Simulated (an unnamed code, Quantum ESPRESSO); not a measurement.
# Ir(100), 3 layers, 2×2 cell, C on a top site: simulated STM images, part 2 of 2

Wanted: constant-height and constant-current maps of Ir(100), 3 layers, 2×2 cell, C on a top site.

Quantum ESPRESSO 7.5; plane-wave DFT, PBE, GBRV ultrasoft pseudopotentials; geometry and cross-check by the unnamed code with PAW datasets.

So far. Step 2 (Geometry from the unnamed code): The relaxation lowers the energy by 143 meV an atom. Held were the atoms numbered 1, 2, 3 and 4; the forces quoted are those on the free ones. Step 4 (Electrostatic potential): The vacuum slopes by 37 meV/Å, alike on both sides: the field of the images of an uncorrected polar slab, so these levels are no clean work functions.

### 9. The same in the unnamed code

A second code with its own PAW datasets, on the same atoms.

Level of this step: plane-wave DFT, PBE, unnamed-code PAW (unnamed code).

Input file input.yaml:

```yaml
crystal:
  lattice:
    - [5.4305800795, 0.0, 0.0]
    - [0.0, 5.4305800795, 0.0]
    - [0.0, 0.0, 20.84]
  atoms:
    - { symbol: Ir, position: [0.0, 0.0, 0.3598848369] }
    - { symbol: Ir, position: [0.0, 0.5, 0.3598848369] }
    - { symbol: Ir, position: [0.5, 0.0, 0.3598848369] }
    - { symbol: Ir, position: [0.5, 0.5, 0.3598848369] }
    - { symbol: Ir, position: [0.2472060821, 0.2472060821, 0.449388406] }
    - { symbol: Ir, position: [0.2472060821, 0.7527939179, 0.449388406] }
    - { symbol: Ir, position: [0.7527939179, 0.2472060821, 0.449388406] }
    - { symbol: Ir, position: [0.7527939179, 0.7527939179, 0.449388406] }
    - { symbol: Ir, position: [0.0, 0.0, 0.5521444084] }
    - { symbol: Ir, position: [0.0, 0.5, 0.5388576013] }
    - { symbol: Ir, position: [0.5, 0.0, 0.5388576013] }
    - { symbol: Ir, position: [0.5, 0.5, 0.5369077095] }
    - { symbol: C, position: [0.0, 0.0, 0.6347865393] }
kpoints:
  mp_grid: { grid: [8, 8, 1] }
hamiltonian:
  xc: pbe
scf:
  occupations: { method: fermi_dirac, width: 0.05 }
  convergence: { dr2_threshold: 1.0e-08 }
output:
  band_densities:
    - { e_range: [-0.5, 0.0] }
    - { e_range: [0.0, 0.5] }
    - { e_range: [-1.5, 0.0] }
  write_potential: true
  write_density: true
  volumetric_format: npy
```

Started as:

```sh
dft run input.yaml --threads 4 --pin off --max-ram 8192MiB --backend cpu --events-out ev --progress --plain --runs-dir out
```

Run time: 37 s. Hardware: 4 threads of Arm Neoverse V2, shared host; peak memory 2.3 GiB; 2.4 min of CPU time.

This step gave:

- free energy: -143461.9569 eV
- energy at zero smearing: -143461.8917 eV
- smearing term TS: 0.1305 eV
- Fermi energy: 3.115 eV
- corrugation, -0.5 to 0 eV, current set at 2.5 Å: 1.216 Å
- corrugation, -0.5 to 0 eV, current set at 3.5 Å: 0.9799 Å
- decay constant κ of the states from -0.5 to 0 eV (the density falls as exp(−2κz)): 1.341 Å⁻¹
- apparent barrier height (κ/0.512)², -0.5 to 0 eV: 6.855 eV
- corrugation, 0 to 0.5 eV, current set at 2.5 Å: 1.072 Å
- corrugation, 0 to 0.5 eV, current set at 3.5 Å: 0.8785 Å
- decay constant κ of the states from 0 to 0.5 eV (the density falls as exp(−2κz)): 1.349 Å⁻¹
- apparent barrier height (κ/0.512)², 0 to 0.5 eV: 6.934 eV
- corrugation, -1.5 to 0 eV, current set at 2.5 Å: 1.275 Å
- corrugation, -1.5 to 0 eV, current set at 3.5 Å: 1.066 Å

Tip height over the top atom over a1 and a2. Window -0.5 to 0 eV about the Fermi level; constant current, set by the mean density at 2.5 Å.

Ten even steps from '_' (1.79 Å) to '@' (3.01 Å), each cell a mean:
```
@@@@@@@@@@%%%%##**++++==--::::::::::--==++****##%%%%@@@@@@@@
@@@@@@@@%%%%####**++==----::::::::::--====++**##%%%%%%@@@@@@
@@@@@@%%%%%%##****++==--::::....::::----==++****##%%%%%%@@@@
%%%%%%%%####****++==----::..........::----==++**######%%%%%%
##########****++==----::..............::--====++****########
**********++++==--::::....__________....::----==++++********
++++++++====----::::....______________....::::--====++++++++
========----::::....____________________......::------======
--------::::......__________________________....::::::------
::::::::::......______________________________......::::::::
::::::::......__________________________________......::::::
::::::::......________________________________........::::::
----::::::::......__________________________......::::::----
====------::::......______________________....::::--------==
++++++======--::::....__________________....::----======++++
******++++++==----::....____________....::::--====++++******
########****++====--::::....______....::::--==++++****######
%%%%%%######**++++==--::::..........::::--==++++**####%%%%%%
@@@@%%%%%%####**++====--::::......::::--==++++**####%%%%%%@@
@@@@@@@@%%%%####**++==--::::::::::::----==++**####%%%%@@@@@@
@@@@@@@@@@%%%%##**++====--::::::::::--==++****##%%%%@@@@@@@@
@@@@@@@@@@%%%%##**++++==--::::::::::--==++****##%%%%@@@@@@@@
```
Columns: a1 from 0 to 0.975; rows upwards: a2 from 0 to 0.975.

Tip height over the top atom over a1 and a2. Window -0.5 to 0 eV about the Fermi level; constant current, set by the mean density at 3.5 Å.

Ten even steps from '0' (2.91 Å) to '9' (3.89 Å), each cell a mean:
```
999998877655443334456677889999
999998877655433334455677889999
999888776554433333445667788999
888887766544332223345566778888
888777665443322222334556677788
777766554433221112233445666777
666655443322111111122344555666
555544433221100001112233444555
444443322111000000011223334444
443333221110000000001122233334
333332221100000000000112223333
333332221100000000001112233333
444433322110000000011122333444
555444332211100000111223344455
665555443222111111122334455556
766665544332211111223345566667
777776655433222222234455667777
888877765544322223344566777888
999888776554333333445667788899
999988876654433333455677888999
999998877655443334455677889999
999998877655443334456678899999
```
Columns: a1 from 0 to 0.975; rows upwards: a2 from 0 to 0.975.

### 10. Ground state, with conv_thr = 0.0001, mixing_mode = plain, mixing_beta = 0.1 and electron_maxstep = 60

How much does a setting matter? One run is repeated with a change.

Level of this step: plane-wave DFT, PBE, GBRV ultrasoft pseudopotentials (Quantum ESPRESSO 7.5).

Input file scf.w0.in:

```
&control
  prefix = 'scf.w0'
  outdir = './out'
  pseudo_dir = './pseudo'
  calculation = 'scf'
  tprnfor = .true.
/
&system
  ibrav = 0
  nat = 13
  ntyp = 2
  ecutwfc = 40
  ecutrho = 200
  occupations = 'smearing'
  smearing = 'gaussian'
  degauss = 0.01
/
&electrons
  conv_thr = 0.0001
  mixing_beta = 0.1
  electron_maxstep = 60
  mixing_mode = 'plain'
/
ATOMIC_SPECIES
  Ir  192.2170  ir_pbe_v1.2.uspp.F.UPF
  C   12.0110  c_pbe_v1.2.uspp.F.UPF
CELL_PARAMETERS angstrom
  5.43058007950000 0.00000000000000 0.00000000000000
  0.00000000000000 5.43058007950000 0.00000000000000
  0.00000000000000 0.00000000000000 20.84000000000000
ATOMIC_POSITIONS crystal
  Ir  0.000000000000 0.000000000000 0.359884836900
  Ir  0.000000000000 0.500000000000 0.359884836900
  Ir  0.500000000000 0.000000000000 0.359884836900
  Ir  0.500000000000 0.500000000000 0.359884836900
  Ir  0.247206082063 0.247206082063 0.449388406012
  Ir  0.247206082063 0.752793917937 0.449388406012
  Ir  0.752793917937 0.247206082063 0.449388406012
  Ir  0.752793917937 0.752793917937 0.449388406012
  Ir  -0.000000000000 0.000000000000 0.552144408379
  Ir  0.000000000000 0.500000000000 0.538857601349
  Ir  0.500000000000 0.000000000000 0.538857601349
  Ir  0.500000000000 0.500000000000 0.536907709503
  C   -0.000000000000 0.000000000000 0.634786539331
K_POINTS automatic
  4 4 1 0 0 0
```

Started as:

```sh
OMP_NUM_THREADS=1 mpirun -n 4 pw.x -nk 1 -in scf.w0.in > scf.w0.out
```

The changed values were drawn from a wide range, not chosen for quality; the comparison shows what they did here together.

Beside the run it was changed from:

```tsv
quantity	this run	unchanged run	difference
free energy (eV)	-29822.42	-29822.42	7.4e-4
SCF iterations	13	19
```

The free energy moves by +0.057 meV an atom.

Of the changes, the loose conv_thr is the one that can move converged levels.

### 11. Summary of results

```
corrugation, -0.5 to 0 eV, current set at 2.5 Å : 1.23 Å
corrugation, 0 to 0.5 eV, current set at 2.5 Å  : 1.11 Å
corrugation, -1.5 to 0 eV, current set at 2.5 Å : 1.31 Å
```

The largest range of heights, 1.31 Å, belongs to the window -1.5 to 0 eV. For filled states (-0.5 to 0 eV) the brightest point lies 0.0 Å, in the plane, from a top C atom, and the map's contrast (largest over least) is 31. For empty states (0 to 0.5 eV) the brightest point lies 0.0 Å, in the plane, from a top C atom, and the map's contrast (largest over least) is 39. Corrugations from the two codes differ by at most 0.04 Å. The images are Tersoff-Hamann maps for an s-wave tip at heights below those of a real microscope, with no tip-induced band bending. Spin-orbit coupling is left out; depending on the atoms that carry the levels of interest, it can split and shift them by tenths of an eV to an eV or more.

[Logs are printed without paths, hosts, clocks, repeated set-up lines and the standing remarks that a program may print on its own settings, such as how far it seeks lower states.]

[Hosts, paths, dates, database ids (printed as entryN), source tags and the programs' standing remarks are cut or masked in the printed files.]

[Maps of the electrostatic potential energy from the unnamed code leave out the sawtooth potential of an applied field or a dipole correction, so their vacuum need not be flat; planar profiles and work functions include it.]
